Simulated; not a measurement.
**Is VZnIn in the AlB2 type a stable metal?**

The plan: relax VZnIn in the AlB2 type, check its phonons, and, if the lattice is stable, compute its Eliashberg function and ρ(T).

Method: DFT PBE, scalar-relativistic, plane waves, PAW; PAW set soft_1.

Most raw output is cut from this account.

The structure was built from a prototype and need not be the compound's stable phase.

## (1) The starting structure

Symmetry: P-6m2, No. 187, hexagonal system. Conventional cell: a = 3.925 Å, b = 3.925 Å, c = 4.122 Å, α = 90.00°, β = 90.00°, γ = 120.00°. V has 6 In at 3.06 Å and 6 Zn at 3.06 Å nearest. In has 3 Zn at 2.27 Å and 6 V at 3.06 Å nearest. Nearest to Zn lie 3 In at 2.27 Å and 6 V at 3.06 Å. Farther neighbours are not listed.

Coordinates:

```cif
data_structure
_symmetry_space_group_name_H-M 'P 1'
_symmetry_Int_Tables_number 1
_cell_length_a 3.9253
_cell_length_b 3.9253
_cell_length_c 4.1216
_cell_angle_alpha 90.000
_cell_angle_beta 90.000
_cell_angle_gamma 120.000
_cell_volume 55.00
loop_
_atom_site_label
_atom_site_type_symbol
_atom_site_fract_x
_atom_site_fract_y
_atom_site_fract_z
_atom_site_occupancy
V1 V 0.00000 0.00000 0.00000 1
In2 In 0.33333 0.66667 0.50000 1
Zn3 Zn 0.66667 0.33333 0.50000 1
```

## (2) Rough relaxation

The start is far from rest, so a relaxation with loose thresholds does the first part.

input.yaml reads:

```yaml
crystal:
  lattice:
    - [3.92532, 0.0, 0.0]
    - [-1.96266, 3.39943, 0.0]
    - [0.0, 0.0, 4.12159]
  atoms:
    - { symbol: V, position: [0.0, 0.0, 0.0] }
    - { symbol: In, position: [0.33333333, 0.66666667, 0.5] }
    - { symbol: Zn, position: [0.66666667, 0.33333333, 0.5] }
kpoints:
  mp_grid: { grid: [6, 6, 6] }
hamiltonian:
  xc: pbe
  pseudopotentials: { kind: paw, paw: { folder: soft_1 } }
scf:
  occupations: { method: gaussian, width: 0.1 }
output:
  forces: true
  stress: true
  eigenvalues: true
relax:
  adjacent_minimum: "off"
  f_tol: 0.05
  max_steps: 80
  cell: { stress_tol: 0.5 }
```

Started as:

```console
> dft run input.yaml --threads 4 --pin off --max-ram 12288MiB --backend cpu --events-out ev --progress --plain --runs-dir out
```

The job ended after 17 s (4 threads of Arm Neoverse V1, shared host; peak memory 0.41 GiB; 62 s of CPU time).

This run has no spin polarisation, although V can carry a moment.

The steps of the relaxation:

| step | energy less that of the first step (eV) | largest force component (eV/Å) | pressure (GPa) | volume (Å³) |
| --- | --- | --- | --- | --- |
| 1 | 0.0000 | 0.0000 | 10.27 | 55.00 |
| 2 | -0.7646 | 0.0000 | 3.27 | 56.06 |
| 3 | -1.2136 | 0.0000 | 1.08 | 55.31 |
| 4 | -1.5588 | 0.0000 | 0.37 | 54.04 |
| 5 | -1.8510 | 0.0000 | 0.53 | 52.53 |
| 6 | -2.1140 | 0.0000 | 0.71 | 51.16 |
| 7 | -2.2664 | 0.0000 | 2.01 | 49.67 |
| 8 | -2.2802 | 0.0000 | -0.39 | 50.49 |
| 9 | -2.2811 | 0.0000 | 0.02 | 50.34 |
| 10* | -2.2985 | 0.0000 | 0.69 | 50.34 |
| 11 | -2.2997 | 0.0000 | 0.07 | 50.62 |
| 12* | -2.2999 | 0.0000 | 0.07 | 50.62 |

Relaxation steps marked * repeat the geometry before them on a plane-wave basis chosen anew for their cell, so energy and pressure can jump there.

The run keeps the 12 symmetry operations that it works with, so distortions that break them were not tested.

| cell as run | before | after | change |
| --- | --- | --- | --- |
| a (Å) | 3.925 | 4.505 | +14.8 % |
| b (Å) | 3.925 | 4.505 | +14.8 % |
| c (Å) | 4.122 | 2.880 | -30.1 % |
| volume (Å³/atom) | 18.33 | 16.87 | -8.0 % |

The relaxed structure:

```xyz
3
Lattice="4.5053 0.0000 0.0000 -2.2526 3.9017 0.0000 0.0000 0.0000 2.8798" Properties=species:S:1:pos:R:3 pbc="T T T"
V     0.0000    0.0000    0.0000
In    0.0000    2.6011    1.4399
Zn    2.2526    1.3006    1.4399
```

Numbers from this step:

```yaml
pressure: 0.06646 GPa
volume_per_atom: 16.87 Å³/atom
metallic_on_mesh: yes
gap_on_the_k_mesh: 0 eV
```

The largest force is now zero by symmetry and the largest stress component 0.11 GPa.

## (3) Relaxation

Lattice constant and positions set the bands and the force constants, so the cell is relaxed first.

input.yaml, the sections that differ from step 2:

```yaml
crystal:
  lattice:
    - [4.5052558576, 0.0, 0.0]
    - [-2.2526279288, 3.9016660232, 0.0]
    - [0.0, 0.0, 2.8797828869]
  atoms:
    - { symbol: V, position: [0.0, 0.0, 0.0] }
    - { symbol: In, position: [0.3333333333, 0.6666666667, 0.5] }
    - { symbol: Zn, position: [0.6666666667, 0.3333333333, 0.5] }
kpoints:
  mp_grid: { grid: [9, 9, 10] }
relax:
  adjacent_minimum: "off"
  f_tol: 0.005
  max_steps: 80
  cell: { stress_tol: 0.05 }
# hamiltonian, scf, output: as in step 2
```

The job ended after 12 s (4 threads; peak memory 0.48 GiB; 46 s of CPU time).

Little changed from the start: no atom moved by 0.005 Å and no cell edge by 0.1 %.

Numbers from this step:

```
pressure        : -4.50e-4 GPa
volume per atom : 16.89 Å³/atom
```

The largest force is now zero by symmetry and the largest stress component 7.2e-4 GPa.

## (4) Tight relaxation

No force is left; the cell is relaxed once more with another smearing and tight thresholds.

input.yaml, the sections that differ from step 3:

```yaml
crystal:
  lattice:
    - [4.506061725, 0.0, 0.0]
    - [-2.2530308625, 3.9023639249, 0.0]
    - [0.0, 0.0, 2.8818744198]
  atoms:
    - { symbol: V, position: [0.0, 0.0, 0.0] }
    - { symbol: In, position: [0.3333333333, 0.6666666667, 0.5] }
    - { symbol: Zn, position: [0.6666666667, 0.3333333333, 0.5] }
scf:
  occupations: { method: methfessel_paxton, width: 0.2 }
relax:
  adjacent_minimum: "off"
  f_tol: 0.001
  max_steps: 60
  cell: { stress_tol: 0.01 }
# kpoints, hamiltonian, output: as in step 3
```

Elapsed: 12 s, on 4 threads; peak memory 0.47 GiB; 44 s of CPU time.

Little changed from the start: no atom moved by 0.005 Å and no cell edge by 0.1 %.

This step gave:

```yaml
pressure: -1.20e-4 GPa
```

The largest force is now zero by symmetry and the largest stress component 3.8e-4 GPa, small enough for phonons.

## (5) Lattice stability: q 2×2×2, k 4×4×6

Couplings are defined for a stable lattice alone, so phonons come first.

input.yaml reads:

```yaml
crystal:
  lattice:
    - [4.5059185866, 0.0, 0.0]
    - [-2.2529592933, 3.9022399634, 0.0]
    - [0.0, 0.0, 2.8816792518]
  atoms:
    - { symbol: V, position: [0.0, 0.0, 0.0] }
    - { symbol: In, position: [0.3333333333, 0.6666666667, 0.5] }
    - { symbol: Zn, position: [0.6666666667, 0.3333333333, 0.5] }
kpoints:
  mp_grid: { grid: [4, 4, 6] }
hamiltonian:
  xc: pbe
  pseudopotentials: { kind: paw, paw: { folder: soft_1 } }
scf:
  occupations: { method: methfessel_paxton, width: 0.2 }
output:
  eigenvalues: true
phonons:
  method: dfpt
  qmesh: [2, 2, 2]
  temperatures: { t_max: 1000, t_step: 50 }
  qpath:
    path:
      - [[0.0, 0.0, 0.0], [0.5, 0.0, 0.0], [0.33333333, 0.33333333, 0.0], [0.0, 0.0, 0.0], [0.0, 0.0, 0.5], [0.5, 0.0, 0.5], [0.33333333, 0.33333333, 0.5], [0.0, 0.0, 0.5]]
      - [[0.5, 0.0, 0.5], [0.5, 0.0, 0.0]]
      - [[0.33333333, 0.33333333, 0.5], [0.33333333, 0.33333333, 0.0]]
    npoints: 10
```

The job ended after 37 s (4 threads; peak memory 0.52 GiB; 2.3 min of CPU time).

Numbers from this step:

```yaml
share_of_imaginary_modes_in_the_plain_interpolation_between_solved_wavevectors: 0.0525
highest_frequency_solved_or_plainly_interpolated: 229.1 cm⁻¹
```

Solved on the 2×2×2 mesh alone; all other wavevectors are interpolated. The phonon branches at the labelled points (cm⁻¹):

| point | branch 1 | branch 2 | branch 3 | branch 4 | branch 5 | branch 6 | branch 7 | branch 8 | branch 9 |
| --- | --- | --- | --- | --- | --- | --- | --- | --- | --- |
| Γ | 0 | 0 | 0 | 28 | 148 | 162 | 162 | 210 | 210 |
| halfway | -25 | 34 | 48 | 84 | 139 | 144 | 152 | 207 | 221 |
| M | -18 | 41 | 62 | 107 | 112 | 156 | 158 | 187 | 229 |
| halfway | 14 | 42 | 61 | 88 | 120 | 159 | 164 | 188 | 225 |
| K | 33 | 44 | 61 | 73 | 120 | 160 | 179 | 184 | 220 |
| halfway | -24 | 36 | 52 | 92 | 137 | 138 | 153 | 207 | 221 |
| Γ | 0 | 0 | 0 | 28 | 148 | 162 | 162 | 210 | 210 |
| halfway | 48 | 58 | 58 | 71 | 151 | 180 | 180 | 208 | 208 |
| A | -75 | 73 | 73 | 84 | 190 | 200 | 200 | 206 | 206 |
| halfway | -78 | 65 | 86 | 107 | 169 | 200 | 207 | 209 | 213 |
| L | -74 | 56 | 87 | 130 | 156 | 192 | 212 | 213 | 217 |
| halfway | -78 | 66 | 87 | 134 | 157 | 183 | 208 | 217 | 221 |
| H | -80 | 72 | 87 | 141 | 158 | 173 | 205 | 220 | 223 |
| halfway | -78 | 65 | 86 | 113 | 166 | 196 | 206 | 212 | 215 |
| A | -75 | 73 | 73 | 84 | 190 | 200 | 200 | 206 | 206 |
| jump to L | -74 | 56 | 87 | 130 | 156 | 192 | 212 | 213 | 217 |
| halfway | 45 | 68 | 86 | 121 | 131 | 162 | 184 | 192 | 225 |
| M | -18 | 41 | 62 | 107 | 112 | 156 | 158 | 187 | 229 |
| jump to H | -80 | 72 | 87 | 141 | 158 | 173 | 205 | 220 | 223 |
| halfway | 25 | 68 | 109 | 117 | 120 | 164 | 190 | 192 | 221 |
| K | 33 | 44 | 61 | 73 | 120 | 160 | 179 | 184 | 220 |

Lowest modes at the softest wavevector of the mesh. The modes at q = (0.000, 0.000, 0.500) (shares of kinetic energy by element, %) (negative means imaginary):

| mode | frequency (cm⁻¹) | V % | In % | Zn % |
| --- | --- | --- | --- | --- |
| 1 | -74.7 | 100 | 0 | 0 |
| 2 | 72.9 | 0 | 63 | 37 |
| 3 | 72.9 | 0 | 63 | 37 |
| 4 | 84.4 | 0 | 8 | 92 |
| 5 | 190.0 | 0 | 92 | 8 |
| 6 | 200.5 | 100 | 0 | 0 |

Displacements in mode 1 (-74.7 cm⁻¹), the largest set to 1, in the home cell:
```
V1  0.00 0.00 1.00
In2 0.00 0.00 0.00
Zn3 0.00 0.00 0.00
```

Displacements in mode 6 (200.5 cm⁻¹), the largest set to 1, in the home cell:
```
V1  0.00 1.00 0.00
In2 0.00 0.00 0.00
Zn3 0.00 0.00 0.00
```

Among the solved wavevectors the lowest mode, translations apart, is -74.7 cm⁻¹, imaginary.

## (6) Lattice stability: q 3×3×2, k 6×6×8

An imaginary mode on so few k-points may come from the sampling, so the phonons are repeated with another q and k mesh.

input.yaml, as its differences from that of step 5:

```diff
@@ -10,3 +10,3 @@
 kpoints:
-  mp_grid: { grid: [4, 4, 6] }
+  mp_grid: { grid: [6, 6, 8] }
 hamiltonian:
@@ -20,3 +20,3 @@
   method: dfpt
-  qmesh: [2, 2, 2]
+  qmesh: [3, 3, 2]
   temperatures: { t_max: 1000, t_step: 50 }
```

Elapsed: 2.3 min, on 4 threads; peak memory 0.73 GiB.

Numbers from this step:

* share of imaginary modes in the plain interpolation between solved wavevectors: 0.0338
* highest frequency, solved or plainly interpolated: 230.4 cm⁻¹

Solved on the 3×3×2 mesh alone; all other wavevectors are interpolated. Phonon branches along the path, in cm⁻¹:

| point | branch 1 | branch 2 | branch 3 | branch 4 | branch 5 | branch 6 | branch 7 | branch 8 | branch 9 |
| --- | --- | --- | --- | --- | --- | --- | --- | --- | --- |
| Γ | 0 | 0 | 0 | 29 | 146 | 161 | 161 | 211 | 211 |
| halfway | 5 | 35 | 48 | 84 | 144 | 146 | 152 | 209 | 222 |
| M | 16 | 41 | 61 | 110 | 124 | 157 | 159 | 188 | 230 |
| halfway | 20 | 42 | 61 | 89 | 130 | 156 | 165 | 190 | 227 |
| K | 36 | 43 | 61 | 65 | 130 | 155 | 180 | 184 | 224 |
| halfway | -8 | 36 | 52 | 94 | 138 | 145 | 153 | 209 | 224 |
| Γ | 0 | 0 | 0 | 29 | 146 | 161 | 161 | 211 | 211 |
| halfway | 59 | 59 | 61 | 85 | 152 | 182 | 182 | 209 | 209 |
| A | 47 | 73 | 73 | 87 | 190 | 205 | 205 | 207 | 207 |
| halfway | -54 | 65 | 87 | 111 | 170 | 200 | 204 | 210 | 212 |
| L | -77 | 56 | 89 | 130 | 149 | 194 | 197 | 212 | 213 |
| halfway | -83 | 64 | 88 | 135 | 149 | 184 | 185 | 215 | 219 |
| H | -88 | 69 | 88 | 142 | 150 | 173 | 174 | 216 | 223 |
| halfway | -63 | 66 | 88 | 116 | 166 | 195 | 199 | 213 | 214 |
| A | 47 | 73 | 73 | 87 | 190 | 205 | 205 | 207 | 207 |
| jump to L | -77 | 56 | 89 | 130 | 149 | 194 | 197 | 212 | 213 |
| halfway | 45 | 69 | 84 | 119 | 131 | 159 | 182 | 192 | 226 |
| M | 16 | 41 | 61 | 110 | 124 | 157 | 159 | 188 | 230 |
| jump to H | -88 | 69 | 88 | 142 | 150 | 173 | 174 | 216 | 223 |
| halfway | 22 | 67 | 102 | 109 | 115 | 164 | 180 | 190 | 224 |
| K | 36 | 43 | 61 | 65 | 130 | 155 | 180 | 184 | 224 |

Lowest modes at the softest wavevector of the mesh. The modes at q = (-0.333, -0.333, 0.500) (shares of kinetic energy by element, %) (negative means imaginary):

| mode | frequency (cm⁻¹) | V % | In % | Zn % |
| --- | --- | --- | --- | --- |
| 1 | -87.6 | 79 | 19 | 3 |
| 2 | 69.1 | 19 | 42 | 40 |
| 3 | 87.5 | 3 | 0 | 97 |
| 4 | 142.4 | 0 | 100 | 0 |
| 5 | 149.9 | 45 | 55 | 0 |
| 6 | 173.2 | 97 | 0 | 3 |

Displacements in mode 1 (-87.6 cm⁻¹), the largest set to 1, in the home cell (x, y, z of the real part, then of the imaginary part):
```
V1   0.00  0.00  1.00  0.00  0.00  0.00
In2  0.00  0.23  0.00 -0.23  0.00  0.00
Zn3 -0.10 -0.06  0.00 -0.06  0.10  0.00
```

Displacements in mode 6 (173.2 cm⁻¹), the largest set to 1, in the home cell (x, y, z of the real part, then of the imaginary part):
```
V1   0.87  0.50  0.00 -0.50  0.87  0.00
In2  0.00  0.00  0.00  0.00  0.00  0.00
Zn3  0.00  0.00 -0.23  0.00  0.00  0.00
```

The modes has structure finer than the step of the table below, so its rows give means over 10 cm⁻¹, whole bins alone (the curve runs from -96.6 to 247 cm⁻¹). Peaks (cm⁻¹: height): In 33.1: 0.0130, 63.4: 0.0313, 87.2: 0.0137, 130.4: 0.0193, 210.4: 0.0292, 223.4: 0.0274; V -62.0: 0.00524, 152.1: 0.0400, 208.3: 0.0244; Zn 41.8: 0.0227, 63.4: 0.0265, 85.0: 0.0347, 193.1: 0.0232, 210.4: 0.0292, 223.4: 0.0359.

Phonopy on the run's constants, 15x15x19 mesh, Gaussian sigma 2.5 cm⁻¹. Table of modes by wavenumber; means over each step; values in 1/cm⁻¹/cell:

| wavenumber (cm⁻¹) | In | V | Zn |
| --- | --- | --- | --- |
| -90 | 1.1e-4 | 4.9e-4 | 1.7e-5 |
| -80 | 7.0e-4 | 0.00355 | 1.0e-4 |
| -70 | 8.6e-4 | 0.00480 | 1.3e-4 |
| -60 | 9.0e-4 | 0.00413 | 1.9e-4 |
| -50 | 7.6e-4 | 0.00320 | 2.0e-4 |
| -40 | 7.8e-4 | 0.00316 | 2.2e-4 |
| -30 | 8.1e-4 | 0.00219 | 2.9e-4 |
| -20 | 3.7e-4 | 9.0e-4 | 1.5e-4 |
| -10 | 4.6e-4 | 6.6e-4 | 2.3e-4 |
| 0 | 9.4e-4 | 4.5e-4 | 5.0e-4 |
| 10 | 0.00375 | 0.00181 | 0.00197 |
| 20 | 0.00694 | 0.00234 | 0.00390 |
| 30 | 0.0115 | 0.00344 | 0.00909 |
| 40 | 0.0110 | 0.00364 | 0.0192 |
| 50 | 0.00958 | 0.00342 | 0.0185 |
| 60 | 0.0231 | 0.00445 | 0.0223 |
| 70 | 0.0191 | 0.00585 | 0.0193 |
| 80 | 0.0111 | 0.00701 | 0.0242 |
| 90 | 0.0118 | 0.00788 | 0.0181 |
| 100 | 0.0110 | 0.00595 | 0.00326 |
| 110 | 0.0135 | 0.00488 | 0.00415 |
| 120 | 0.0140 | 0.00662 | 0.00484 |
| 130 | 0.0174 | 0.0157 | 0.00737 |
| 140 | 0.0130 | 0.0276 | 0.00684 |
| 150 | 0.0125 | 0.0381 | 0.00822 |
| 160 | 0.00768 | 0.0266 | 0.00879 |
| 170 | 0.00607 | 0.0199 | 0.00829 |
| 180 | 0.00686 | 0.0185 | 0.00816 |
| 190 | 0.0123 | 0.0195 | 0.0177 |
| 200 | 0.0138 | 0.0207 | 0.0176 |
| 210 | 0.0245 | 0.0211 | 0.0249 |
| 220 | 0.0230 | 0.00865 | 0.0288 |
| 230 | 0.00979 | 0.00283 | 0.0123 |
| 240 | 3.7e-5 | 1.4e-5 | 4.5e-5 |

No LO-TO term; unit eigenvectors of the mass-weighted matrix. Modes at Γ, with each element's share of the kinetic energy:

| mode | frequency (cm⁻¹) | symmetry | V % | In % | Zn % |
| --- | --- | --- | --- | --- | --- |
| 1 | 0.0 | unnamed | 22 | 50 | 28 |
| 2 | 0.0 | unnamed | 22 | 50 | 28 |
| 3 | 0.0 | unnamed | 22 | 50 | 28 |
| 4 | 28.9 | A2'' | 0 | 34 | 66 |
| 5 | 146.2 | A2'' | 78 | 17 | 6 |
| 6 | 161.2 | E' | 75 | 7 | 18 |
| 7 | 161.2 | E' | 75 | 7 | 18 |
| 8 | 210.8 | E' | 2 | 44 | 54 |
| 9 | 210.8 | E' | 2 | 44 | 54 |

Displacements in mode 4 (28.9 cm⁻¹), the largest set to 1:
```
V1   0.00  0.00 -0.07
In2  0.00  0.00 -0.54
Zn3  0.00  0.00  1.00
```

Displacements in mode 9 (210.8 cm⁻¹), the largest set to 1:
```
V1   0.00  0.24  0.00
In2  0.00 -0.68  0.00
Zn3  0.00  1.00  0.00
```

Among the solved wavevectors the lowest mode, translations apart, is -87.6 cm⁻¹, imaginary.

## (7) Lattice stability: Fermi–Dirac smearing of 0.3 eV

The phonons are repeated on the same meshes with a wide Fermi–Dirac smearing, to see whether the soft mode comes from sharp features of the Fermi surface.

input.yaml, as its differences from that of step 6:

```diff
@@ -15,3 +15,3 @@
 scf:
-  occupations: { method: methfessel_paxton, width: 0.2 }
+  occupations: { method: fermi_dirac, width: 0.3 }
 output:
```

It took 2.5 min on 4 threads; peak memory 0.75 GiB.

Numbers from this step:

```yaml
zero_point_energy: 0.07538 eV/cell
share_of_imaginary_modes_in_the_plain_interpolation_between_solved_wavevectors: 0
highest_frequency_solved_or_plainly_interpolated: 231.2 cm⁻¹
debye_temperature_second_moment: 274 K
```

Solved on the 3×3×2 mesh alone; all other wavevectors are interpolated. Phonon branches along the path, in cm⁻¹:

| point | branch 1 | branch 2 | branch 3 | branch 4 | branch 5 | branch 6 | branch 7 | branch 8 | branch 9 |
| --- | --- | --- | --- | --- | --- | --- | --- | --- | --- |
| Γ | 0 | 0 | 0 | 29 | 143 | 162 | 162 | 215 | 215 |
| halfway | 29 | 34 | 46 | 90 | 145 | 145 | 151 | 212 | 224 |
| M | 39 | 40 | 60 | 121 | 132 | 148 | 167 | 192 | 231 |
| halfway | 40 | 46 | 60 | 108 | 143 | 148 | 172 | 193 | 228 |
| K | 42 | 50 | 60 | 101 | 146 | 147 | 182 | 189 | 225 |
| halfway | 35 | 35 | 50 | 98 | 144 | 146 | 150 | 210 | 225 |
| Γ | 0 | 0 | 0 | 29 | 143 | 162 | 162 | 215 | 215 |
| halfway | 54 | 54 | 60 | 103 | 154 | 171 | 171 | 212 | 212 |
| A | 71 | 71 | 82 | 110 | 183 | 183 | 189 | 208 | 208 |
| halfway | 64 | 75 | 85 | 123 | 165 | 184 | 201 | 202 | 211 |
| L | 56 | 76 | 89 | 136 | 150 | 180 | 194 | 206 | 214 |
| halfway | 34 | 88 | 94 | 138 | 148 | 173 | 184 | 207 | 220 |
| H | 13 | 88 | 104 | 142 | 147 | 167 | 174 | 207 | 223 |
| halfway | 53 | 84 | 86 | 125 | 162 | 182 | 196 | 204 | 214 |
| A | 71 | 71 | 82 | 110 | 183 | 183 | 189 | 208 | 208 |
| jump to L | 56 | 76 | 89 | 136 | 150 | 180 | 194 | 206 | 214 |
| halfway | 51 | 69 | 104 | 126 | 138 | 154 | 181 | 194 | 225 |
| M | 39 | 40 | 60 | 121 | 132 | 148 | 167 | 192 | 231 |
| jump to H | 13 | 88 | 104 | 142 | 147 | 167 | 174 | 207 | 223 |
| halfway | 44 | 69 | 118 | 120 | 125 | 167 | 181 | 186 | 224 |
| K | 42 | 50 | 60 | 101 | 146 | 147 | 182 | 189 | 225 |

Lowest modes at the softest wavevector of the mesh. The modes at q = (0.333, 0.333, 0.500) (shares of kinetic energy by element, %):

| mode | frequency (cm⁻¹) | V % | In % | Zn % |
| --- | --- | --- | --- | --- |
| 1 | 13.2 | 23 | 54 | 23 |
| 2 | 88.2 | 2 | 0 | 98 |
| 3 | 104.2 | 72 | 7 | 20 |
| 4 | 142.1 | 0 | 100 | 0 |
| 5 | 147.0 | 55 | 45 | 0 |
| 6 | 166.9 | 98 | 0 | 2 |

Displacements in mode 1 (13.2 cm⁻¹), the largest set to 1, in the home cell (x, y, z of the real part, then of the imaginary part):
```
V1   0.00  0.00 -1.00  0.00  0.00  0.00
In2  0.00 -0.71  0.00 -0.71  0.00  0.00
Zn3  0.53  0.31  0.00 -0.31  0.53  0.00
```

Displacements in mode 3 (104.2 cm⁻¹), the largest set to 1, in the home cell (x, y, z of the real part, then of the imaginary part):
```
V1   0.00  0.00  1.00  0.00  0.00  0.00
In2  0.00 -0.15  0.00 -0.15  0.00  0.00
Zn3  0.29  0.17  0.00 -0.17  0.29  0.00
```

Among the solved wavevectors the lowest mode, translations apart, is 13.2 cm⁻¹, so these are real on this k mesh.

## (8) Summary of results

| Quantity | Value |
| --- | --- |
| phonon run of the rows without a label of their own | PBE, q 3×3×2, k 6×6×8 |
| softest mode on the q mesh | -87.6 cm⁻¹ at q = (-0.333, -0.333, 0.5) |
| highest frequency, solved or plainly interpolated | 230 cm⁻¹ |

The lattice is dynamically unstable at this level: a mode at q = (-0.333, -0.333, 0.5) is imaginary, 87.6i cm⁻¹, so no harmonic coupling constant or resistivity is defined for this structure. These meshes are coarse, and single modes of a metal can move by tens of cm⁻¹ with the k mesh. The phonon runs are not spin-polarised. The structure was built by hand as an ordered model, and its stability against other phases was not tested.

[Logs are printed without paths, hosts, clocks, repeated set-up lines and the standing remarks that a program may print on its own settings, such as how far it seeks lower states.]

[Hosts, paths, dates, database ids (printed as entryN), source tags and the programs' standing remarks are cut or masked in the printed files.]
